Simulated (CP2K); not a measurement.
# Inner-shell spectrum of chlorine

Wanted: line positions and strengths at the Cl L₂,₃ edge of chlorine.

Program: CP2K 2026.2. Level of theory: linear-response TDDFT with core-valence separation, all-electron GAPW. Results are calculated unless marked as measured.

Report form: the programs' logs are mostly left out.

### 1. Starting point

Bond lengths: Cl1–Cl2 2.020 Å.

### 2. Relaxing the start structure

The start structure is a rough guess, built from the bonding pattern.

Input file run.inp:

```
&GLOBAL
  PROJECT mol
  RUN_TYPE GEO_OPT
  PRINT_LEVEL LOW
  PREFERRED_DIAG_LIBRARY SCALAPACK
&END GLOBAL
&MOTION
  &GEO_OPT
    OPTIMIZER BFGS
    MAX_ITER 60
    MAX_FORCE 6.0E-4
    MAX_DR 6.0E-3
    RMS_DR 3.0E-3
  &END GEO_OPT
&END MOTION
&FORCE_EVAL
  &DFT
    BASIS_SET_FILE_NAME BASIS_MOLOPT_UZH
    POTENTIAL_FILE_NAME POTENTIAL_UZH
    CHARGE 0
    &MGRID
      CUTOFF 320
      REL_CUTOFF 40
    &END MGRID
    &SCF
      EPS_SCF 1.0E-6
      MAX_SCF 60
    &END SCF
    &XC
      &XC_FUNCTIONAL PBE
      &END XC_FUNCTIONAL
    &END XC
  &END DFT
  &SUBSYS
    &CELL
      ABC 10 10 10
      PERIODIC XYZ
    &END CELL
    &TOPOLOGY
      &CENTER_COORDINATES
      &END CENTER_COORDINATES
    &END TOPOLOGY
    &COORD
      Cl    1.010000    0.000000    0.000000
      Cl   -1.010000    0.000000    0.000000
    &END COORD
    &KIND Cl
      BASIS_SET TZV2P-MOLOPT-PBE-GTH-q7
      POTENTIAL GTH-PBE-q7
    &END KIND
  &END SUBSYS
&END FORCE_EVAL
```

The run is started by

```
$ OMP_NUM_THREADS=2 cp2k.psmp -i run.inp -o run.out
```

Elapsed: 14 s, on 2 threads of Arm Neoverse V1, shared host; peak memory 0.58 GiB; 26 s of CPU time.

The optimisation converged. Bond lengths (Å): Cl1–Cl2 2.002.

### 3. Cl L₂,₃ edge, PBEh(45%), aug-pc-2

One atom of each bonding pattern is excited: Cl1 (bonded to Cl), counted 2 times.

Input file run.inp:

```
&GLOBAL
  PROJECT mol
  RUN_TYPE ENERGY
  PRINT_LEVEL LOW
  PREFERRED_DIAG_LIBRARY SCALAPACK
&END GLOBAL
&FORCE_EVAL
  &DFT
    BASIS_SET_FILE_NAME EMSL_BASIS_SETS
    POTENTIAL_FILE_NAME POTENTIAL
    AUTO_BASIS RI_XAS MEDIUM
    CHARGE 0
    &MGRID
      CUTOFF 300
      REL_CUTOFF 50
      NGRIDS 5
    &END MGRID
    &QS
      METHOD GAPW
    &END QS
    &POISSON
      PERIODIC NONE
      PSOLVER WAVELET
    &END POISSON
    &SCF
      SCF_GUESS ATOMIC
      EPS_SCF 1.0E-07
      MAX_SCF 60
    &END SCF
    &RELATIVISTIC
      METHOD ZORA
      ZORA_TYPE MP
      TRANSFORMATION ATOM
    &END RELATIVISTIC
    &XC
      &XC_FUNCTIONAL
        &HYB_GGA_XC_PBEH
          _BETA 0.45
        &END HYB_GGA_XC_PBEH
      &END XC_FUNCTIONAL
      &HF
        FRACTION 0.45
        &MEMORY
          MAX_MEMORY 3000
        &END MEMORY
      &END HF
    &END XC
    &XAS_TDP
      &DONOR_STATES
        DEFINE_EXCITED BY_INDEX
        ATOM_LIST 1
        STATE_TYPES 2p
        N_SEARCH 10
        LOCALIZE
      &END DONOR_STATES
      TAMM_DANCOFF T
      N_EXCITED 16
      EXCITATIONS RCS_SINGLET
      EXCITATIONS RCS_TRIPLET
      SOC
      GRID Cl 150 200
      &KERNEL
        RI_REGION 3
        &XC_FUNCTIONAL
          &HYB_GGA_XC_PBEH
            _BETA 0.45
          &END HYB_GGA_XC_PBEH
        &END XC_FUNCTIONAL
        &EXACT_EXCHANGE
          FRACTION 0.45
        &END EXACT_EXCHANGE
      &END KERNEL
    &END XAS_TDP
    &LOCALIZE
    &END LOCALIZE
  &END DFT
  &SUBSYS
    &CELL
      ABC 11 11 11
      PERIODIC NONE
    &END CELL
    &TOPOLOGY
      &CENTER_COORDINATES
      &END CENTER_COORDINATES
    &END TOPOLOGY
    &COORD
      Cl    1.000892   -0.000000   -0.000000
      Cl   -1.000892    0.000000    0.000000
    &END COORD
    &KIND Cl
      BASIS_SET aug-pc-2
      POTENTIAL ALL
    &END KIND
  &END SUBSYS
&END FORCE_EVAL
```

Wall time 31 s (2 threads); peak memory 1.4 GiB.

100 basis functions. The leading line of an atom is its first one with 35 % of the strongest within 2.5 eV of its lowest line over the strength cut. The first lines with a strength over 0.0003, states within 0.01 eV together:

```csv
atom,energy (eV),states,"strength, one atom"
"Cl1 (bonded to Cl), 2 alike",196.31,2,0.0055
,197.82,2,0.0041
,203.35,2,0.0008
,203.49,2,0.0009
,203.55,1,0.0058
,204.35,1,0.0004
,204.41,4,0.0006
```

Broadened with Gaussians of full width 0.5 eV, alike atoms added (oscillator strength per eV; rows of zeros left out):

```csv
E (eV),sum
195.75,0.001
196.00,0.007
196.25,0.020
196.50,0.014
196.75,0.002
197.50,0.005
197.75,0.015
198.00,0.011
198.25,0.002
203.00,0.002
203.25,0.013
203.50,0.027
203.75,0.016
204.00,0.004
204.25,0.007
204.50,0.010
204.75,0.013
205.00,0.025
205.25,0.023
205.50,0.042
205.75,0.078
206.00,0.087
206.25,0.122
206.50,0.096
206.75,0.024
207.00,0.011
207.25,0.035
207.50,0.055
207.75,0.088
208.00,0.078
208.25,0.042
208.50,0.040
208.75,0.024
209.00,0.030
209.25,0.047
209.50,0.027
209.75,0.016
210.00,0.026
210.25,0.015
```

### 4. GW2X correction, Cl L₂,₃ edge

Changed: GW2X switched on. The orbitals of the earlier run with this functional and basis are copied in, so most of the SCF is skipped.

run.inp: that of step 3 with these lines changed.

```diff
@@ -25,3 +25,3 @@
     &SCF
-      SCF_GUESS ATOMIC
+      SCF_GUESS RESTART
       EPS_SCF 1.0E-07
@@ -72,2 +72,4 @@
       &END KERNEL
+      &GW2X
+      &END GW2X
     &END XAS_TDP
```

It took 19 s on 2 threads; peak memory 1.4 GiB; 32 s of CPU time.

The closing ENERGY line (-922.927 Ha) differs from the SCF total energy (-924.111 Ha); it is printed after the GW2X step and isn't used here.

The lowest line over the strength cut lies at 198.98 eV, against 196.31 eV (PBEh(45%), aug-pc-2).

Core ionisation energies at this level: Cl1 207.49/207.68/209.06 eV; the 2p½ level lies 1.48 eV above the 2p3/2 pair.

### 5. Another functional, Cl L₂,₃ edge

Changed: functional from PBEh(45%) to PBE0.

run.inp: that of step 3 with these lines changed.

```diff
@@ -37,3 +37,2 @@
         &HYB_GGA_XC_PBEH
-          _BETA 0.45
         &END HYB_GGA_XC_PBEH
@@ -41,3 +40,3 @@
       &HF
-        FRACTION 0.45
+        FRACTION 0.25
         &MEMORY
@@ -65,3 +64,2 @@
           &HYB_GGA_XC_PBEH
-            _BETA 0.45
           &END HYB_GGA_XC_PBEH
@@ -69,3 +67,3 @@
         &EXACT_EXCHANGE
-          FRACTION 0.45
+          FRACTION 0.25
         &END EXACT_EXCHANGE
```

Run time: 30 s. Hardware: 2 threads; peak memory 1.4 GiB.

The lowest line over the strength cut lies at 192.37 eV, against 196.31 eV (PBEh(45%), aug-pc-2).

### 6. GW2X on another functional, Cl L₂,₃ edge

Changed: functional from PBEh(45%) to PBE0 and GW2X switched on. The orbitals of the earlier run with this functional and basis are copied in, so most of the SCF is skipped.

run.inp: that of step 3 with these lines changed.

```diff
@@ -25,3 +25,3 @@
     &SCF
-      SCF_GUESS ATOMIC
+      SCF_GUESS RESTART
       EPS_SCF 1.0E-07
@@ -37,3 +37,2 @@
         &HYB_GGA_XC_PBEH
-          _BETA 0.45
         &END HYB_GGA_XC_PBEH
@@ -41,3 +40,3 @@
       &HF
-        FRACTION 0.45
+        FRACTION 0.25
         &MEMORY
@@ -65,3 +64,2 @@
           &HYB_GGA_XC_PBEH
-            _BETA 0.45
           &END HYB_GGA_XC_PBEH
@@ -69,5 +67,7 @@
         &EXACT_EXCHANGE
-          FRACTION 0.45
+          FRACTION 0.25
         &END EXACT_EXCHANGE
       &END KERNEL
+      &GW2X
+      &END GW2X
     &END XAS_TDP
```

It took 19 s on 2 threads; peak memory 1.4 GiB.

The closing ENERGY line (-922.921 Ha) differs from the SCF total energy (-924.060 Ha); it is printed after the GW2X step and isn't used here.

The lowest line over the strength cut lies at 200.83 eV, against 196.31 eV (PBEh(45%), aug-pc-2).

Core ionisation energies at this level: Cl1 207.44/207.67/208.96 eV; the 2p½ level lies 1.41 eV above the 2p3/2 pair.

### 7. Another functional, Cl L₂,₃ edge

Changed: functional from PBEh(45%) to PBEh(60%).

run.inp: that of step 3 with these lines changed.

```diff
@@ -37,3 +37,3 @@
         &HYB_GGA_XC_PBEH
-          _BETA 0.45
+          _BETA 0.60
         &END HYB_GGA_XC_PBEH
@@ -41,3 +41,3 @@
       &HF
-        FRACTION 0.45
+        FRACTION 0.6
         &MEMORY
@@ -65,3 +65,3 @@
           &HYB_GGA_XC_PBEH
-            _BETA 0.45
+            _BETA 0.60
           &END HYB_GGA_XC_PBEH
@@ -69,3 +69,3 @@
         &EXACT_EXCHANGE
-          FRACTION 0.45
+          FRACTION 0.6
         &END EXACT_EXCHANGE
```

The job ended after 30 s (2 threads; peak memory 1.4 GiB).

The lowest line over the strength cut lies at 199.22 eV, against 196.31 eV (PBEh(45%), aug-pc-2).

### 8. Another basis, Cl L₂,₃ edge

Changed: basis from aug-pc-2 to aug-pc-1.

run.inp: that of step 3 with these lines changed.

```diff
@@ -90,3 +90,3 @@
     &KIND Cl
-      BASIS_SET aug-pc-2
+      BASIS_SET aug-pc-1
       POTENTIAL ALL
```

Run time: 22 s. Hardware: 2 threads; peak memory 1.1 GiB; 35 s of CPU time.

The lowest line over the strength cut lies at 195.94 eV, against 196.31 eV (PBEh(45%), aug-pc-2).

```csv
atom,energy (eV),states,"strength, one atom"
"Cl1 (bonded to Cl), 2 alike",195.94,2,0.0037
,197.45,2,0.0026
,203.29,2,0.0012
,203.47,2,0.0011
```

### 9. Another basis, Cl L₂,₃ edge

Changed: basis from aug-pc-2 to pc-2.

run.inp: that of step 3 with these lines changed.

```diff
@@ -90,3 +90,3 @@
     &KIND Cl
-      BASIS_SET aug-pc-2
+      BASIS_SET pc-2
       POTENTIAL ALL
```

Run time: 21 s. Hardware: 2 threads; peak memory 1.1 GiB; 35 s of CPU time.

The lowest line over the strength cut lies at 196.31 eV, against 196.31 eV (PBEh(45%), aug-pc-2).

```csv
atom,energy (eV),states,"strength, one atom"
"Cl1 (bonded to Cl), 2 alike",196.31,2,0.0055
,197.82,2,0.0042
,206.80,2,0.0019
,206.90,2,0.0028
```

### 10. The Cl L₂,₃ edge level by level

```csv
level,exact exchange (%),Cl1 (eV)
PBE0,25,192.4
PBEh(45%),45,196.3
PBEh(60%),60,199.2
PBE0 + GW2X,25,200.8
PBEh(45%) + GW2X,45,199.0
```

First maxima of the broadened partial spectra.

### 11. Outcome

```json
{"Cl L₂,₃ edge, leading lines, PBEh(45%) + GW2X": "Cl1 198.98 eV"}
```

In words: Lines are vertical, at one geometry, with no vibrational structure. GW2X ionisation energies and lines can be off by 1 to 2 eV either way, and a good line position may hide errors that cancel. Rydberg lines, and the discretised continuum above threshold, depend on the basis and the box.

[Logs are printed without paths, hosts, clocks, repeated set-up lines and the standing remarks that a program may print on its own settings, such as how far it seeks lower states.]

[Hosts, paths, dates, database ids (printed as entryN), source tags and the programs' standing remarks are cut or masked in the printed files.]
